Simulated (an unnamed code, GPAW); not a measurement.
# Cutoff, mesh and smearing for CN/Ni(111)

Wanted: a convergence study on the slab CN/Ni(111).

Main program and level: GPAW 26.7.0 and the unnamed code; unnamed-code plane waves; slab in vacuum with a dipole correction, relaxation; PAW set soft_1, in the first sound run; inputs show where later runs differ.

This is a report of a sequence of runs, with most program output left out.

### 1. Starting point

The cell holds 6 atoms: 4 Ni, 1 C and 1 N. Cell: a = 2.489 Å, b = 2.489 Å, c = 25.277 Å, α = 90.0°, β = 90.0°, γ = 60.0°. Vacuum lies along c.

Structure file:

```
Ni C N
1.0
     2.48902    0.00000    0.00000
     1.24451    2.15555    0.00000
     0.00000    0.00000   25.27682
Ni C N
4 1 1
Direct
  0.00000 0.00000 0.31650
  0.33333 0.33333 0.39690
  0.66667 0.66667 0.47730
  0.00000 0.00000 0.55770
  0.00000 0.00000 0.63682
  0.00000 0.00000 0.68350
```

### 2. Relaxing the atoms

The atoms are relaxed first, since the surface dipole, and with it the work function, follows the positions of the outer layers. The lowest 3 atoms are held at bulk positions and keep their forces.

input.yaml

```yaml
crystal:
  lattice:
    - [2.4890158698, 0.0, 0.0]
    - [1.2445079349, 2.1555509736, 0.0]
    - [0.0, 0.0, 25.2768188426]
  atoms:
    - { symbol: Ni, position: [0.0, 0.0, 0.316495523], spin: 0.7 }
    - { symbol: Ni, position: [0.3333333333, 0.3333333333, 0.3968961842], spin: 0.7 }
    - { symbol: Ni, position: [0.6666666667, 0.6666666667, 0.4772968454], spin: 0.7 }
    - { symbol: Ni, position: [0.0, 0.0, 0.5576975066], spin: 0.7 }
    - { symbol: C, position: [0.0, 0.0, 0.6368213873] }
    - { symbol: "N", position: [0.0, 0.0, 0.683504477] }
magnetization:
  spin_polarized: true
kpoints:
  mp_grid: { grid: [14, 14, 1] }
hamiltonian:
  xc: pbe
  pseudopotentials: { kind: paw, paw: { folder: soft_1 } }
scf:
  occupations: { method: fermi_dirac, width: 0.1 }
efield:
  axis: 3
  dipole_correction: true
  ramp_width: 0.05
relax:
  f_tol: 0.02
  max_steps: 60
  constraints: [{ sites: [0, 1, 2] }]
output:
  write_potential: true
  write_density: true
  volumetric_format: npy
```

Started as:

```sh
> dft run input.yaml --threads 4 --pin off --max-ram 8192MiB --backend cpu --events-out ev --progress --plain --runs-dir out
```

The job ended after 82 s (4 threads of Arm Neoverse V1, shared host; peak memory 0.68 GiB; 5.1 min of CPU time).

The steps of the relaxation:

```
step  energy less that of the first step (eV)  largest force component (eV/Å)
   1                                   0.0000                          2.4680
   2                                  -0.1378                          1.5103
   3                                  -0.1668                          1.4327
   4                                  -0.2239                          0.2900
   5                                  -0.2256                          0.0943
   6                                  -0.2257                          0.0016
   7                                  -0.2257                          0.0019
```

The run keeps the 6 symmetry operations that it works with, so distortions that break them were not tested.

The atoms that moved most (Å):

```
atom     dx     dy      dz  length
  C5  0.000  0.000  -0.177   0.177
  N6  0.000  0.000  -0.164   0.164
 Ni4  0.000  0.000   0.028   0.028
```

Final coordinates:

```cif
data_structure
_symmetry_space_group_name_H-M 'P 1'
_symmetry_Int_Tables_number 1
_cell_length_a 2.4890
_cell_length_b 2.4890
_cell_length_c 25.2768
_cell_angle_alpha 90.000
_cell_angle_beta 90.000
_cell_angle_gamma 60.000
_cell_volume 135.62
loop_
_atom_site_label
_atom_site_type_symbol
_atom_site_fract_x
_atom_site_fract_y
_atom_site_fract_z
_atom_site_occupancy
Ni1 Ni 0.00000 0.00000 0.31650 1
Ni2 Ni 0.33333 0.33333 0.39690 1
Ni3 Ni 0.66667 0.66667 0.47730 1
Ni4 Ni 0.00000 0.00000 0.55882 1
C5 C 0.00000 0.00000 0.62983 1
N6 N 0.00000 0.00000 0.67700 1
```

This step gave:

```
free energy             : -23989.4539 eV
smearing term TS        : 0.2450 eV
magnetization           : 1.843 μB
absolute magnetization  : 2.143 μB
site moments            : 0.7237, 0.7051, 0.4606, 0.07961, -0.001882, -7.66e-4 μB
symmetry operations     : 6
upper work function     : 8.715 eV
lower work function     : 5.079 eV
dipole along the normal : -0.1078 e·Å
dipole field            : -0.1439 V/Å
vacuum level above      : 11.31 eV
vacuum level below      : 7.671 eV
```

Table of electrostatic potential energy of an electron (with the applied field's), less the Fermi level, planar mean by z:

z (Å), electrostatic potential energy of an electron (with the applied field's), less the Fermi level, planar mean (eV) and a bar from the least value:
```
      0.0        6.9 ###########################
      0.5        5.5 #########################
      1.0        5.1 ########################
      1.5        5.1 ########################
      2.0        5.1 ########################
      2.5        5.1 ########################
      3.0        5.1 ########################
      3.5        5.1 ########################
      4.0        5.1 ########################
      4.5        5.1 ########################
      5.0        5.1 ########################
      5.5        5.0 ########################
      6.0        4.8 ########################
      6.5        4.1 #######################
      7.0        1.5 ###################
      7.5       -7.7 #####
      8.0       -8.3 ####
      8.5       -7.7 #####
      9.0       -0.4 ################
      9.5       -7.6 #####
     10.0       -8.5 ###
     10.5       -8.3 ####
     11.0       -0.6 ################
     11.5       -7.1 ######
     12.0       -8.4 ###
     12.5       -8.5 ###
     13.0       -0.8 ###############
     13.5       -6.2 #######
     14.0       -8.6 ###
     14.5       -8.8 ###
     15.0       -0.9 ###############
     15.5       -4.8 #########
     16.0      -10.7 
     16.5       -2.9 ############
     17.0       -7.8 ####
     17.5       -1.4 ##############
     18.0        7.3 ############################
     18.5        8.5 ##############################
     19.0        8.7 ##############################
     19.5        8.7 ##############################
     20.0        8.7 ##############################
     20.5        8.7 ##############################
     21.0        8.7 ##############################
     21.5        8.7 ##############################
     22.0        8.7 ##############################
     22.5        8.7 ##############################
     23.0        8.7 ##############################
     23.5        8.7 ##############################
     24.0        8.7 ##############################
     24.5        8.7 ##############################
     25.0        7.7 ############################
```

The valence density, planar mean (density) oscillates, so the rows of the table below give means over windows of 2.11 Å about each position, cut where the curve ends. Its maxima inside the range that stand out by 2 % of the span (Å: e/Å³): 8.0: 4.62, 10.0: 4.49, 12.1: 4.63, 14.2: 4.50, 17.0: 0.823. Its minima: 9.0: 0.290, 11.1: 0.291, 13.1: 0.277, 15.0: 0.337.

The valence density, planar mean by z; means over each step:

```
z (Å)  density (e/Å³)  rho spin (e/Å³)
 3.17          1.7e-5          -2.4e-6
 5.28         0.00418          -1.9e-4
 7.39            1.44           0.0585
 9.50            1.63           0.0599
11.61            1.62           0.0391
13.72            1.60          0.00629
15.83           0.543          -6.6e-4
17.94           0.320          -2.1e-4
20.05          3.3e-4          -2.7e-7
```

Site moment by atom:

```
atom  site moment (μB)
 Ni1             0.724
 Ni2             0.705
 Ni3             0.461
 Ni4             0.080
  C5            -0.002
  N6            -0.001
```

The relaxation lowered the energy of the cell by 0.226 eV.

### 3. Plane waves, PBE

The work function is the vacuum plateau of the electrostatic potential less the Fermi level; a dipole layer lets the two faces have plateaus of their own.

This step: GPAW, PAW setups; slab in vacuum (GPAW 26.7.0).

run.py

```python
import json
import numpy as np
from ase import Atoms
from gpaw import GPAW, PW

slab = Atoms(
    ['Ni', 'Ni', 'Ni', 'Ni', 'C', 'N'],
    positions=[
        [0.00000, 0.00000, 8.00000],
        [1.24451, 0.71852, 10.03227],
        [2.48902, 1.43703, 12.06455],
        [-0.00000, 0.00000, 14.12507],
        [-0.00000, 0.00000, 15.92020],
        [0.00000, 0.00000, 17.11244]],
    cell=[[2.48902, 0.0, 0.0], [1.24451, 2.15555, 0.0], [0.0, 0.0, 25.27682]],
    pbc=[True, True, False],
    magmoms=[0.7, 0.7, 0.7, 0.7, 0.0, 0.0])

slab.calc = GPAW(mode=PW(500), xc='PBE', kpts={'size': (14, 14, 1), 'gamma': True},
                 occupations={'name': 'fermi-dirac', 'width': 0.1}, nbands='160%',
                 convergence={'density': 1e-05}, maxiter=200,
                 poissonsolver={'dipolelayer': 'xy'},
                 symmetry={'tolerance': 1e-3}, txt='slab.txt')
result = {}
energy = slab.get_potential_energy()
fermi = slab.calc.get_fermi_level()
v = slab.calc.get_electrostatic_potential().mean((0, 1)) - fermi
n = slab.calc.get_pseudo_density().mean((0, 1))
L = slab.cell[2, 2]
z = np.arange(len(v)) * L / len(v)
low, high = slab.positions[:, 2].min(), slab.positions[:, 2].max()
below, above = np.interp([low - 5.8, high + 5.8], z, v)
slopes = [np.interp(x, z, np.gradient(v, z)) for x in (low - 5.8, high + 5.8)]
eps = np.array([[slab.calc.get_eigenvalues(k, s) for k in range(len(slab.calc.get_ibz_k_points()))]
                for s in range(slab.calc.get_number_of_spins())]) - fermi
top, bottom = eps[eps < 0].max(), eps[eps > 0].min()
dipole = slab.get_dipole_moment()[2]
print(f'energy {energy:.4f} eV, Fermi level {fermi:.4f} eV, dipole {dipole:.5f} e A')
print(f'potential 5.8 A off the faces, from the Fermi level: lower {below:.4f} eV, upper {above:.4f} eV')
print(f'slope of the potential there: lower {slopes[0]:.5f}, upper {slopes[1]:.5f} eV/A')
print(f'nearest levels on the mesh: {top:.4f} and {bottom:.4f} eV')
print('magnetic moment', round(slab.get_magnetic_moment(), 3))
result.update(energy=energy, fermi=fermi, dipole=dipole, below=below, above=above, slopes=slopes, edges=[top, bottom],
              z=z.tolist(), v=v.tolist(), n=n.tolist(), positions=slab.positions.tolist(),
              forces=slab.get_forces(apply_constraint=False).tolist(), moments=slab.get_magnetic_moments().tolist())
json.dump(result, open('result.json', 'w'))
```

Started as:

```sh
> OMP_NUM_THREADS=1 OPENBLAS_NUM_THREADS=1 python run.py
```

This step gave:

```
dipole along the normal                    : -0.1045 e·Å
levels nearest the Fermi level on the mesh : -0.008380, 0.001063 eV from the Fermi level
upper work function                        : 8.651 eV
lower work function                        : 5.119 eV
site moments                               : 0.7291, 0.7097, 0.4653, 0.07708, -0.002769, -7.82e-4 μB
sum of the site moments                    : 1.978 μB
```

The electrostatic potential energy of an electron (without an applied field's), less the Fermi level, planar mean oscillates, so the rows of the table below give means over windows of 1 Å about each position, cut where the curve ends. Its maxima inside the range that stand out by 2 % of the span (Å: eV): 9.0: -0.311, 11.0: -0.328, 13.1: -0.237, 15.2: 0.274, 16.6: -1.70, 24.3: 8.65. Its minima: 8.0: -18.7, 10.0: -18.9, 12.1: -18.8, 14.1: -18.9, 15.9: -15.9, 17.1: -15.4.

Table of electrostatic potential energy of an electron (without an applied field's), less the Fermi level, planar mean by z; means over each step:

z (Å), electrostatic potential energy of an electron (without an applied field's), less the Fermi level, planar mean (eV) and a bar from the least value:
```
        0        5.8 ##########################
        1        5.1 #########################
        2        5.1 #########################
        3        5.1 #########################
        4        5.1 #########################
        5        5.1 #########################
        6        4.8 #########################
        7        0.5 ###################
        8      -14.3 
        9       -2.7 ###############
       10      -14.4 
       11       -2.7 ###############
       12      -14.2 
       13       -2.7 ###############
       14      -14.0 #
       15       -2.9 ###############
       16       -9.4 #######
       17       -8.0 ########
       18        6.1 ###########################
       19        8.6 ##############################
       20        8.6 ##############################
       21        8.7 ##############################
       22        8.7 ##############################
       23        8.7 ##############################
       24        8.7 ##############################
       25        8.4 ##############################
```

The pseudo valence density, planar mean oscillates, so the rows of the table below give means over windows of 2.06 Å about each position, cut where the curve ends. Its maxima inside the range that stand out by 2 % of the span (Å: e/Å³): 8.1: 3.77, 10.1: 3.69, 12.0: 3.68, 14.0: 3.69, 16.9: 0.810. Its minima: 9.0: 0.295, 11.0: 0.293, 13.1: 0.279, 15.0: 0.348.

Table of pseudo valence density, planar mean by z; means over each step:

```
z (Å)  pseudo valence density, planar mean (e/Å³)
 3.09                                      1.4e-5
 5.15                                     0.00292
 7.21                                        1.11
 9.27                                        1.48
11.33                                        1.48
13.39                                        1.45
15.45                                       0.618
17.51                                       0.469
19.57                                     0.00195
21.63                                           0
```

Force by atom:

```
atom  x (eV/Å)  y (eV/Å)  z (eV/Å)   size
 Ni1     0.000     0.000     0.074  0.074
 Ni2     0.000     0.000    -0.126  0.126
 Ni3     0.000     0.000     0.001  0.001
 Ni4     0.000     0.000    -0.085  0.085
  C5     0.000     0.000    -0.137  0.137
  N6     0.000     0.000     0.210  0.210
```

The potential is flat to 4.6e-4 eV/Å where it is read, so the vacuum is wide enough. The geometry is the other program's minimum; here the largest force on a free atom is 0.21 eV/Å.

### 4. Cutoff 200

The cutoff limits how sharply the smooth valence waves can vary, which tells mostly near the atoms.

run.py, as its differences from that of step 3:

```diff
@@ -18,3 +18,3 @@
 
-slab.calc = GPAW(mode=PW(500), xc='PBE', kpts={'size': (14, 14, 1), 'gamma': True},
+slab.calc = GPAW(mode=PW(200), xc='PBE', kpts={'size': (14, 14, 1), 'gamma': True},
                  occupations={'name': 'fermi-dirac', 'width': 0.1}, nbands='160%',
```

The run finished. A setting was moved off its sound value on purpose, so it serves as a test and not as the result.

The fault put into the input: a cutoff under that of the base run: the energy of the cell lies 18 eV from the base value, and the vacuum potential tilts (ecut = 200).

Side by side:

```
                     quantity   this run  sound run  difference
dipole along the normal (e·Å)  -0.048541   -0.10455      0.0560
 sum of the site moments (μB)     1.9278     1.9777     -0.0499
```

The two runs differ clearly in the dipole along the normal: -0.0485 e·Å against -0.105 e·Å.

### 5. Cutoff 300

run.py, as its differences from that of step 4:

```diff
@@ -18,3 +18,3 @@
 
-slab.calc = GPAW(mode=PW(200), xc='PBE', kpts={'size': (14, 14, 1), 'gamma': True},
+slab.calc = GPAW(mode=PW(300), xc='PBE', kpts={'size': (14, 14, 1), 'gamma': True},
                  occupations={'name': 'fermi-dirac', 'width': 0.1}, nbands='160%',
```

The run finished. A setting was moved off its sound value on purpose, so it serves as a test and not as the result.

The fault put into the input: a cutoff under that of the base run: the energy of the cell lies 5.9 eV from the base value (ecut = 300).

Side by side:

```
                     quantity   this run  sound run  difference
dipole along the normal (e·Å)  -0.085784   -0.10455      0.0188
     upper work function (eV)     7.9951     8.6510      -0.656
     lower work function (eV)     5.1565     5.1193      0.0372
 sum of the site moments (μB)     1.9805     1.9777     0.00283
```

The two runs differ clearly in the dipole along the normal: -0.0858 e·Å against -0.105 e·Å.

### 6. Cutoff 700: ecut = 700

run.py, as its differences from that of step 5:

```diff
@@ -18,3 +18,3 @@
 
-slab.calc = GPAW(mode=PW(300), xc='PBE', kpts={'size': (14, 14, 1), 'gamma': True},
+slab.calc = GPAW(mode=PW(700), xc='PBE', kpts={'size': (14, 14, 1), 'gamma': True},
                  occupations={'name': 'fermi-dirac', 'width': 0.1}, nbands='160%',
```

Numbers from this step:

```
dipole along the normal                    : -0.1065 e·Å
levels nearest the Fermi level on the mesh : -0.008328, 0.001068 eV from the Fermi level
upper work function                        : 8.718 eV
lower work function                        : 5.118 eV
site moments                               : 0.7291, 0.7097, 0.4654, 0.07732, -0.002771, -8.12e-4 μB
```

The electrostatic potential energy of an electron (without an applied field's), less the Fermi level, planar mean oscillates, so the rows of the table below give means over windows of 1 Å about each position, cut where the curve ends. Its maxima inside the range that stand out by 2 % of the span (Å: eV): 9.0: -0.296, 11.1: -0.329, 13.1: -0.243, 15.2: 0.274, 16.5: -1.65, 24.2: 8.72. Its minima: 8.0: -18.8, 10.0: -19.0, 12.1: -18.8, 14.1: -18.9, 15.9: -15.7, 17.1: -15.2.

Electrostatic potential energy of an electron (without an applied field's), less the Fermi level, planar mean against z; means over each step:

z (Å), electrostatic potential energy of an electron (without an applied field's), less the Fermi level, planar mean (eV) and a bar from the least value:
```
        0        5.8 ##########################
        1        5.1 #########################
        2        5.1 #########################
        3        5.1 #########################
        4        5.1 #########################
        5        5.1 #########################
        6        4.8 #########################
        7        0.5 ###################
        8      -14.3 
        9       -2.7 ###############
       10      -14.4 
       11       -2.7 ###############
       12      -14.2 
       13       -2.7 ###############
       14      -14.0 #
       15       -2.9 ###############
       16       -9.4 ######
       17       -7.9 ########
       18        6.2 ###########################
       19        8.7 ##############################
       20        8.7 ##############################
       21        8.7 ##############################
       22        8.7 ##############################
       23        8.7 ##############################
       24        8.7 ##############################
       25        8.4 ##############################
```

The pseudo valence density, planar mean oscillates, so the rows of the table below give means over windows of 2.05 Å about each position, cut where the curve ends. Its maxima inside the range that stand out by 2 % of the span (Å: e/Å³): 8.1: 3.76, 10.1: 3.69, 12.0: 3.76, 14.1: 3.75, 16.9: 0.819. Its minima: 9.0: 0.294, 11.1: 0.293, 13.1: 0.279, 15.0: 0.343.

Table of pseudo valence density, planar mean by z; means over each step:

```
z (Å)  pseudo valence density, planar mean (e/Å³)
 3.07                                      1.3e-5
 5.12                                     0.00271
 7.17                                        1.06
 9.22                                        1.48
11.28                                        1.48
13.32                                        1.44
15.37                                       0.681
17.42                                       0.496
19.47                                     0.00282
21.52                                           0
```

Force by atom:

```
atom  x (eV/Å)  y (eV/Å)  z (eV/Å)   size
 Ni1     0.000     0.000     0.075  0.075
 Ni2     0.000     0.000    -0.126  0.126
 Ni3     0.000     0.000     0.001  0.001
 Ni4     0.000     0.000    -0.083  0.083
  C5     0.000     0.000     0.069  0.069
  N6     0.000     0.000     0.059  0.059
```

The upper face's work function is 8.718 eV, against 8.651 eV in the first plane-wave PBE run at this geometry.

### 7. K mesh 5×5

The mesh in the plane samples the bands: a metal's Fermi level needs it dense, and band edges must lie on it.

run.py, as its differences from that of step 6:

```diff
@@ -18,3 +18,3 @@
 
-slab.calc = GPAW(mode=PW(700), xc='PBE', kpts={'size': (14, 14, 1), 'gamma': True},
+slab.calc = GPAW(mode=PW(500), xc='PBE', kpts={'size': (5, 5, 1), 'gamma': True},
                  occupations={'name': 'fermi-dirac', 'width': 0.1}, nbands='160%',
```

The run finished with changed settings (kpts = [5, 5]); it serves as a test.

The two runs compared:

```
                     quantity   this run  sound run  difference
dipole along the normal (e·Å)  -0.099847   -0.10455     0.00470
     upper work function (eV)     8.5980     8.6510     -0.0530
     lower work function (eV)     5.2251     5.1193       0.106
 sum of the site moments (μB)     2.7330     1.9777       0.755
```

One result that differs is the sum of the site moments, 2.73 μB against 1.98 μB.

(Part 1 of 2 ends here.)

[Logs are printed without paths, hosts, clocks, repeated set-up lines and the standing remarks that a program may print on its own settings, such as how far it seeks lower states.]

[Hosts, paths, dates, database ids (printed as entryN), source tags and the programs' standing remarks are cut or masked in the printed files.]
